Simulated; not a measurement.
Computed results, one entry a study.

```
! title: Simulated STM of Hf2NOS MXene, 3 layers, AB
! method: plane-wave DFT, PBE-D3(BJ), built-in PAW; Tersoff-Hamann images (and 1 further level or step)
! program: unnamed code
! settings of one run: cutoff 420 eV, 24×24×1 k-mesh, Fermi-Dirac occupations, smearing width 0.05 eV, surface Hf2NOS MXene, 3 layers, AB, biases (-1.2, -2, -2.8, 1.2, 2, 2.8) V, heights (3.5) Å, PAW set soft 2
! cost: 4 runs, 29 min in all on 4 threads of Intel Xeon Platinum 8259CL at 2.50GHz (Skylake/Cascade Lake), shared host (the runs of this entry)
! notes: The program’s warnings: xc potential rough in thin density. The first relaxation ran with spin and lost its moment, and the later runs have none; other magnetic states were not tried. Spin-orbit coupling is left out, which matters for the bands of elements this heavy. The MXene’s terminations sit over the metal atoms of its far layer; the site over carbon or nitrogen, which some compounds prefer, was not run.
! work function: 4.43 eV
! filled states, sample bias -1.2 V, setpoint the mean density at 3.5 Å: corrugation 0.20 Å, highest over O
! filled states, sample bias -2 V, setpoint the mean density at 3.5 Å: corrugation 0.18 Å, highest over O
! filled states, sample bias -2.8 V, setpoint the mean density at 3.5 Å: corrugation 0.17 Å, highest over O
! empty states, sample bias +1.2 V, setpoint the mean density at 3.5 Å: corrugation 0.15 Å, highest over Hf
! empty states, sample bias +2 V, setpoint the mean density at 3.5 Å: corrugation 0.15 Å, highest over Hf
! empty states, sample bias +2.8 V, setpoint the mean density at 3.5 Å: corrugation 0.11 Å, highest over Hf
CELL_PARAMETERS angstrom
3.29037 0.00000 0.00000
-1.64518 2.84954 0.00000
0.00000 0.00000 38.35450
ATOMIC_POSITIONS crystal
S 0.33333 0.66667 0.22162
Hf 0.66667 0.33333 0.26302
N 0.00000 0.00000 0.29818
Hf 0.33333 0.66667 0.33167
O 0.66667 0.33333 0.35588
S 0.66667 0.33333 0.43894
Hf 0.00000 0.00000 0.48035
N 0.33333 0.66667 0.51542
Hf 0.66667 0.33333 0.54900
O 0.00000 0.00000 0.57285
S 0.33333 0.66667 0.64376
Hf 0.66667 0.33333 0.68522
N 0.00000 0.00000 0.72022
Hf 0.33333 0.66667 0.75356
O 0.66667 0.33333 0.77838
```

[Logs are printed without paths, hosts, clocks, repeated set-up lines and the standing remarks that a program may print on its own settings, such as how far it seeks lower states.]

[Hosts, paths, dates, database ids (printed as entryN), source tags and the programs' standing remarks are cut or masked in the printed files.]
